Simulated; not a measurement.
# Binding across the interface in twisted Janus MoSSe bilayer, 9.43° (222 atoms)

How much energy holds the two parts of twisted Janus MoSSe bilayer, 9.43° (222 atoms) together, how does it fall off with distance, and how much does it hang on the functional?

Calculated with an electronic-structure code; Kohn-Sham DFT, PBE+D3(BJ), PAW (set soft_2, large core), plane waves.

## Step 1: Starting point

The cell holds 222 atoms: 74 Mo, 74 S and 74 Se. Its edges and angles: a = 19.587 Å, b = 19.587 Å, c = 21.660 Å, α = 90.0°, β = 90.0°, γ = 120.0°. It derives from MoSeS (Janus MoSSe). Janus MoSSe (a = 3.22 Å) under Janus MoSSe (a = 3.22 Å), bilayer, commensurate cell of 37 unit cells a layer, twist 9.43 deg; facing planes 3.2 Å apart; 12 Å of vacuum; layers as built, displaced by a Gaussian of 0.01 Å. Regions: layer 1, 111 atoms (37 Mo, 37 S and 37 Se); layer 2, 111 atoms (37 Mo, 37 S and 37 Se). Vacuum lies along c.

## Step 2: Single point at the start

A single point comes first, to see the forces before anything moves.

The input, input.yaml:

```yaml
crystal:
  lattice:
    - [19.5865, 0.0, 0.0]
    - [-9.79325, 16.96241, 0.0]
    - [0.0, 0.0, 21.66]
  atoms:
    - { symbol: Mo, position: [0.11735, 0.82858, 0.35627] }
    - { symbol: S, position: [0.12559, 0.73913, 0.42618] }
    - { symbol: Se, position: [0.12464, 0.73878, 0.27741] }
    - { symbol: Mo, position: [0.19764, 0.01761, 0.35555] }
    - { symbol: S, position: [0.20613, 0.92697, 0.42612] }
    - { symbol: Se, position: [0.20757, 0.92846, 0.27713] }
    - { symbol: Mo, position: [0.14445, 0.55854, 0.35623] }
    - { symbol: S, position: [0.15211, 0.46791, 0.42641] }
    - { symbol: Se, position: [0.15287, 0.46878, 0.27736] }
    - { symbol: Mo, position: [0.22549, 0.74863, 0.35576] }
    - { symbol: S, position: [0.23467, 0.65776, 0.42617] }
    - { symbol: Se, position: [0.23512, 0.65782, 0.27642] }
    - { symbol: Mo, position: [0.30597, 0.93651, 0.35496] }
    - { symbol: S, position: [0.31457, 0.84711, 0.42723] }
    - { symbol: Se, position: [0.31422, 0.84627, 0.27728] }
    - { symbol: Mo, position: [0.09058, 0.09962, 0.35566] }
    - { symbol: S, position: [0.09975, 0.00947, 0.42571] }
    - { symbol: Se, position: [0.0988, 0.00936, 0.27675] }
    - { symbol: Mo, position: [0.17044, 0.28905, 0.35601] }
    - { symbol: S, position: [0.18029, 0.19794, 0.42607] }
    - { symbol: Se, position: [0.17925, 0.19764, 0.2765] }
    - { symbol: Mo, position: [0.25265, 0.47772, 0.35615] }
    - { symbol: S, position: [0.26179, 0.3872, 0.42568] }
    - { symbol: Se, position: [0.26128, 0.38822, 0.27697] }
    - { symbol: Mo, position: [0.33348, 0.6669, 0.35527] }
    - { symbol: S, position: [0.34075, 0.57667, 0.42573] }
    - { symbol: Se, position: [0.34164, 0.57652, 0.27686] }
    - { symbol: Mo, position: [0.41447, 0.85661, 0.35608] }
    - { symbol: S, position: [0.42312, 0.76579, 0.42651] }
    - { symbol: Se, position: [0.42276, 0.76576, 0.27736] }
    - { symbol: Mo, position: [0.49523, 0.04462, 0.35503] }
    - { symbol: S, position: [0.50601, 0.95678, 0.42526] }
    [... 184 atom lines left out ...]
    - { symbol: Mo, position: [0.62798, 0.43993, 0.65196] }
    - { symbol: S, position: [0.61828, 0.34087, 0.72399] }
    - { symbol: Se, position: [0.61936, 0.34112, 0.57293] }
    - { symbol: Mo, position: [0.60046, 0.14307, 0.65284] }
    - { symbol: S, position: [0.59263, 0.04432, 0.723] }
    - { symbol: Se, position: [0.59157, 0.04391, 0.57407] }
kpoints:
  mp_grid: { grid: [3, 3, 1] }
hamiltonian:
  xc: pbe
  dispersion: d3bj
  pseudopotentials: { kind: paw, core: large }
scf:
  occupations: { method: gaussian, width: 0.025 }
output:
  forces: true
```

The run is started by

```sh
$ dft run input.yaml --threads 6 --pin off --max-ram 102400MiB --backend cuda --events-out ev --progress --plain --runs-dir out
```

Numbers of over 12 decimals in the logs are rounded to 6 here.

The log of the run:

```text
Engine: dft, x86_64-unknown-linux-gnu
Pseudopotentials: kind: paw
Pseudopotential: Mo, paw, valence charge 14, recommended cutoff 420 eV (normal), Mo.paw
Pseudopotential: S, paw, valence charge 6, recommended cutoff 420 eV (normal), S.paw
Pseudopotential: Se, paw, valence charge 6, recommended cutoff 420 eV (normal), Se.paw#standard-large-core
[... 5 lines on functional and potentials left out ...]
GPU FFT provider: cuFFT
GPU libraries: cuBLAS 13.8.2, cuFFT 12.4.0, cuSOLVER 12.3.4
Crystal: 222 atoms, lattice volume = 7196.194 Å³
Basis set: ecut = 420 eV, 140701 PW (Γ), exchange–correlation on 270×270×300 points (8 copies of the dense FFT grid, shifted against one another)
Bands: 1184, of which v1, the nominal top of the filled ones, is band 962 counted from 1 (961 counted from 0)
Symmetry: 1 space group operations
Space group: P1 (ITA 1), of the structure as read, at distance tolerance 1.9e-4 Å
k-points: 5 of 9 (time reversal used)
[... 7 lines on functional and potentials left out ...]
Initial density: superposition of atomic densities (neutral atoms: chi_scale 0, normalization atom)
Initial wavefunctions: pseudopotential atomic-orbital guess
GPU buffer pool allocated for 2733750 grid points (all kernels)
GPU transforms: local potential and band sums: pruned to the plane-wave sphere, on 135×135×150
GPU projectors: on the FFT box's points about the atoms, with room for 1730046 of them (8 bands a pass); a geometry past the room, sums that fail their trial, or a want of GPU memory keeps the tables, and a block in half precision can take them where they are the faster
Functional: x = pbe(κ = 0.804, μ = 0.219515), c = pbe(β = 0.066725)
SCF iter   1: F=—  HF=-624631.627475 eV  |F-HF|=—  |Δ(HF+E_count)|=         —  Δρ=6.04e-2  dr2=3.97e2  ethr=3.10e-3  ⟨swp⟩=8.2  Hψ=29807  notcnv=0  defer=10
preconditioner: auto → Resta (q_TF=auto, 2.190 Å⁻¹)  ε∞=4.7  [insulator: Δε(μ)=1.247 eV  Ē_g=8.315 eV  σ=0.025 eV  W_gap=1.00  n_scr=1274 (ndim 8)  ℏωp=16.0 eV  f_vac=0.394  D(μ)=0.00/eV (n_scr^D=0)  ε∞_Penn≈4.7  vacuum switching on, ρ_ref=5.0e-3 e/Å³]
SCF iter   2: F=—  HF=-624563.103481 eV  |F-HF|=—  |Δ(HF+E_count)|=    6.85e1  Δρ=2.64e-2  dr2=1.63e2  ethr=3.10e-3  ⟨swp⟩=4.0  Hψ=12065  notcnv=0  defer=1057
SCF iter   3: F=—  HF=-624544.389634 eV  |F-HF|=—  |Δ(HF+E_count)|=    1.87e1  Δρ=1.43e-2  dr2=1.52e1  ethr=3.10e-3  ⟨swp⟩=4.0  Hψ=8857  notcnv=0  defer=683
automatic band count: iteration 3 solves 1115 bands in place of 1184: the levels show a gap, and the empty bands left out lie too high to hold charge; the band table lists the bands solved (type scf.n_extra_bands for more)
SCF iter   4: F=—  HF=-624541.085106 eV  |F-HF|=—  |Δ(HF+E_count)|=    3.30e0  Δρ=4.38e-3  dr2=5.80e0  ethr=7.91e-4  ⟨swp⟩=5.4  Hψ=9674  notcnv=0  defer=683
SCF iter   5: F=—  HF=-624540.512769 eV  |F-HF|=—  |Δ(HF+E_count)|=   5.72e-1  Δρ=2.21e-3  dr2=7.59e-1  ethr=3.02e-4  ⟨swp⟩=5.2  Hψ=8335  notcnv=0  defer=683
SCF iter   6: F=—  HF=-624540.529709 eV  |F-HF|=—  |Δ(HF+E_count)|=   1.69e-2  Δρ=1.66e-3  dr2=5.75e-1  ethr=3.95e-5  ⟨swp⟩=8.0  Hψ=8840  notcnv=0  defer=683
SCF iter   7: F=—  HF=-624540.495254 eV  |F-HF|=—  |Δ(HF+E_count)|=   3.45e-2  Δρ=5.69e-4  dr2=4.74e-2  ethr=2.99e-5  ⟨swp⟩=5.0  Hψ=8253  notcnv=0  defer=683
SCF iter   8: F=—  HF=-624540.499726 eV  |F-HF|=—  |Δ(HF+E_count)|=   4.47e-3  Δρ=3.95e-4  dr2=3.66e-2  ethr=2.46e-6  ⟨swp⟩=4.4  Hψ=10335  notcnv=0  defer=683
SCF iter   9: F=—  HF=-624540.498369 eV  |F-HF|=—  |Δ(HF+E_count)|=   1.36e-3  Δρ=2.56e-4  dr2=1.06e-2  ethr=1.90e-6  ⟨swp⟩=2.2  Hψ=7268  notcnv=0  defer=683
SCF iter  10: F=—  HF=-624540.497417 eV  |F-HF|=—  |Δ(HF+E_count)|=   9.52e-4  Δρ=7.64e-5  dr2=9.76e-4  ethr=5.51e-7  ⟨swp⟩=2.2  Hψ=7763  notcnv=0  defer=683
SCF iter  11: F=—  HF=-624540.497355 eV  |F-HF|=—  |Δ(HF+E_count)|=   6.23e-5  Δρ=4.66e-5  dr2=3.97e-4  ethr=5.07e-8  ⟨swp⟩=3.0  Hψ=8608  notcnv=0  defer=683
SCF iter  12: F=—  HF=-624540.497342 eV  |F-HF|=—  |Δ(HF+E_count)|=   1.32e-5  Δρ=2.13e-5  dr2=6.16e-5  ethr=2.06e-8  ⟨swp⟩=2.0  Hψ=6625  notcnv=0  defer=683
SCF iter  13: F=—  HF=-624540.498771 eV  |F-HF|=—  |Δ(HF+E_count)|=   1.43e-3  Δρ=1.65e-5  dr2=5.90e-5  ethr=3.20e-9  ⟨swp⟩=2.8  Hψ=8832  notcnv=0  defer=683
SCF iter  14: F=—  HF=-624540.498770 eV  |F-HF|=—  |Δ(HF+E_count)|=   1.75e-6  Δρ=4.62e-6  dr2=2.83e-6  ethr=3.07e-9  ⟨swp⟩=2.4  Hψ=6830  notcnv=0  defer=683
SCF iter  15: F=—  HF=-624540.498771 eV  |F-HF|=—  |Δ(HF+E_count)|=   8.26e-7  Δρ=3.22e-6  dr2=1.52e-6  ethr=1.47e-10  ⟨swp⟩=3.0  Hψ=9610  notcnv=0  defer=683
SCF iter  16: F=—  HF=-624540.498771 eV  |F-HF|=—  |Δ(HF+E_count)|=   1.16e-7  Δρ=1.52e-6  dr2=2.99e-7  ethr=7.91e-11  ⟨swp⟩=2.2  Hψ=7415  notcnv=0  defer=683
SCF iter  17: F=—  HF=-624540.498771 eV  |F-HF|=—  |Δ(HF+E_count)|=   4.27e-8  Δρ=8.57e-7  dr2=1.43e-7  ethr=5.20e-12  ⟨swp⟩=5.0  Hψ=16841  notcnv=0
SCF iter  18: F=-624540.498771 eV  HF=-624540.498771 eV  |F-HF|=1.26e-8  |Δ(HF+E_count)|=   2.33e-9  Δρ=4.01e-7  dr2=2.76e-8  ethr=5.20e-12  ⟨swp⟩=4.0  Hψ=13018  notcnv=0
SCF 1 converged in 18 iterations: F = -624540.498771 eV  dr2 = 2.76e-8
  greatest PAW one-centre occupation: 0.998 electrons in one spin orbital (limit 2), on the Mo atom at site 63 (counted from 0), in its partial waves of l = 0
SCF converged after 18 iterations
Free energy (F): -624540.498771 eV
Harris-Foulkes:  -624540.498771 eV  (|F-HF|=1.26e-8)
Internal energy: -624540.498771 eV  (E = F + TS)
E sigma→0 (E₀):  -624540.498771 eV
Fermi energy:    4.548897 eV
--- Per-component energies (eV) ---
  E_band       = -24114.684358
  E_kinetic    = 48155.616614
  E_local      = -884931.567432  (includes V_loc(G=0)·N_el)
  E_nonlocal   = 16643.189691
  E_hartree    = 418613.447288
  E_xc         = -34927.779270
  E_vxc        = -29559.010977  (∫ρ·V_xc dr)
  E_paw        = -444455.141693  (= ΣΔE_a)
  E_vpaw       = -11649.720671  (= ΣTr[D̂ρ^β])
  E_aug_tail   = 0.003641  (compensation charges beyond the density's cutoff)
  E_ewald      = 256447.450352
  E_disp       = -85.717962  (pairwise vdW)
  E_smearing   = -0.000000  (= −TS)
  E_closure    = 0.000000  (closes the sum)
  Σ components = -624540.498771   (vs F -624540.498771, Δ=0.00e0)
--- Forces (eV/Å), atoms counted from 1 ---
  atom   1  Mo    -0.35740022     0.13819198    -0.35261513
  atom   2  S      0.21539778    -0.07059796     0.01572082
  atom   3  Se     0.31579489    -0.04550275    -0.17023067
  atom   4  Mo     0.17348897     0.23178083     0.04563278
  atom   5  S      0.12579535     0.31664659    -0.00708433
  atom   6  Se    -0.11600310    -0.16201839    -0.19311516
  atom   7  Mo    -0.13192580     0.13302665    -0.33365799
  atom   8  S      0.22934036     0.08488572     0.13797126
  atom   9  Se     0.11189102    -0.03693303    -0.04801089
  atom  10  Mo    -0.04885935    -0.41459920     0.07914030
  atom  11  S     -0.04834598     0.16106734     0.01351814
  atom  12  Se    -0.28905467     0.00670995     0.13498876
  atom  13  Mo    -0.06100861     0.19894007     0.46650616
  atom  14  S      0.10361279     0.12965822    -0.18381839
[...]
atom 221  S      0.03177680    -0.03086476     0.07270813
  atom 222  Se     0.06061082     0.07445645    -0.14595897
  max |Σ_I F_I| component: 5.33e-5 eV/Å
```

It took 46 s on 1 × NVIDIA H100 80GB HBM3 with 6 threads of AMD EPYC 7R13 (Zen 3), shared host; peak memory 2.5 GiB.

Reading the cycles: dr2 is the Hartree energy of the density residual (eV), the measure of convergence; HF is the Harris–Foulkes estimate of the energy, which meets the free energy F at convergence.

The program notes that potentials were chosen by core size and it cut back its plan to fit the GPU's memory.

The r.m.s. force at the start is 0.19 eV/Å.

## Step 3: Relaxation

The atoms are relaxed in the fixed cell, aiming at the force tolerance of the input.

The input, input.yaml:

```yaml
crystal:
  lattice:
    - [19.5865, 0.0, 0.0]
    - [-9.79325, 16.96241, 0.0]
    - [0.0, 0.0, 21.66]
  atoms:
    [... the 222 atom lines of step 2 ...]
kpoints:
  mp_grid: { grid: [3, 3, 1] }
hamiltonian:
  xc: pbe
  dispersion: d3bj
  pseudopotentials: { kind: paw, core: large }
scf:
  occupations: { method: gaussian, width: 0.025 }
output:
  forces: true
relax:
  f_tol: 0.05
  max_steps: 120
```

The log of the run:

```text
[...]
GPU FFT provider: cuFFT
GPU libraries: cuBLAS 13.8.2, cuFFT 12.4.0, cuSOLVER 12.3.4
Crystal: 222 atoms, lattice volume = 7196.194 Å³
Basis set: ecut = 420 eV, 140701 PW (Γ), exchange–correlation on 270×270×300 points (8 copies of the dense FFT grid, shifted against one another)
Bands: 1184, of which v1, the nominal top of the filled ones, is band 962 counted from 1 (961 counted from 0)
Symmetry: 1 space group operations
[...]
k-points: 5 of 9 (time reversal used)
[...]
GPU buffer pool allocated for 2733750 grid points (all kernels)
[...]
SCF iter   1: F=—  HF=-624631.627436 eV  |F-HF|=—  |Δ(HF+E_count)|=         —  Δρ=6.04e-2  dr2=3.97e2  ethr=3.10e-3  ⟨swp⟩=8.2  Hψ=29807  notcnv=0  defer=10
[...]
SCF iter  12: F=—  HF=-624540.498764 eV  |F-HF|=—  |Δ(HF+E_count)|=   1.02e-5  Δρ=2.12e-5  dr2=7.29e-5  ethr=2.20e-8  ⟨swp⟩=2.0  Hψ=7098  notcnv=0  defer=1028
SCF iter  13: F=-624540.498758 eV  HF=-624540.498767 eV  |F-HF|=9.01e-6  |Δ(HF+E_count)|=   2.88e-6  Δρ=1.22e-5  dr2=2.15e-5  ethr=3.25e-9  ⟨swp⟩=4.0  Hψ=15404  notcnv=0
SCF 1 converged in 13 iterations: F = -624540.498758 eV  dr2 = 2.15e-5
[...]
relax step   1: F+E_penalty+E_count = -624540.49875772 eV  Δ(F+E_penalty+E_count) = +0.000e0 eV  max|allowed force component| = 7.421e-1 eV/Å  Δτ_max = 0.0000 Å  (13 SCF iters, dr2 threshold 6.25e-5 eV, accepted)
[...]
relax step   2: F+E_penalty+E_count = -624540.50495795 eV  Δ(F+E_penalty+E_count) = -6.200e-3 eV  max|allowed force component| = 5.822e-1 eV/Å  Δτ_max = 0.1935 Å  (11 SCF iters, dr2 threshold 3.44e-5 eV, accepted)
[...]
relax step   3: F+E_penalty+E_count = -624541.21321931 eV  Δ(F+E_penalty+E_count) = -7.083e-1 eV  max|allowed force component| = 3.743e-2 eV/Å  Δτ_max = 0.1060 Å  (11 SCF iters, dr2 threshold 2.12e-5 eV, accepted)
[...]
relax step   4: F+E_penalty+E_count = -624541.21322134 eV  Δ(F+E_penalty+E_count) = -2.025e-6 eV  max|allowed force component| = 3.744e-2 eV/Å  Δτ_max = 0.0000 Å  (5 SCF iters, accepted)
SCF converged after 5 iterations
Free energy (F): -624541.213221 eV
[...]
Internal energy: -624541.213221 eV  (E = F + TS)
E sigma→0 (E₀):  -624541.213221 eV
Fermi energy:    4.539251 eV
[...]
Σ components = -624541.213221   (vs F -624541.213221, Δ=0.00e0)
--- Forces (eV/Å), atoms counted from 1 ---
  atom   1  Mo    -0.02640402     0.02119202     0.00364203
  atom   2  S     -0.00130855     0.01222317    -0.02315966
  atom   3  Se    -0.00540284    -0.00222094     0.01124510
  atom   4  Mo    -0.00303014     0.00093958     0.01881408
[...]
atom 222  Se     0.01933921     0.00955611    -0.02657823
  max |Σ_I F_I| component: 1.12e-4 eV/Å
--- Relaxed structure (4 steps of the walk, 4 accepted, 0 SCFs on fresh bases) ---
  F+E_penalty+E_count = -624541.21322134 eV   max|allowed force component| = 3.744e-2 eV/Å
  atoms:
    - { symbol: Mo, position: [0.117299, 0.829760, 0.353236] }
    - { symbol: S, position: [0.126026, 0.740019, 0.424125] }
    - { symbol: Se, position: [0.127732, 0.740016, 0.274657] }
    - { symbol: Mo, position: [0.197698, 0.018660, 0.354287] }
[...]
- { symbol: Se, position: [0.592170, 0.044389, 0.573261] }
```

The job ended after 2.1 min (1 × NVIDIA H100 80GB HBM3 with 6 threads; peak memory 3.4 GiB; 2.4 min of CPU time).

The relaxation converged after 4 steps, 0.714 eV below its start, with a largest force component of 0.037 eV/Å.

(Continued in part 2 of 3.)

[Logs are printed without paths, hosts, clocks, repeated set-up lines and the standing remarks that a program may print on its own settings, such as how far it seeks lower states.]

[Hosts, paths, dates, database ids (printed as entryN), source tags and the programs' standing remarks are cut or masked in the printed files.]
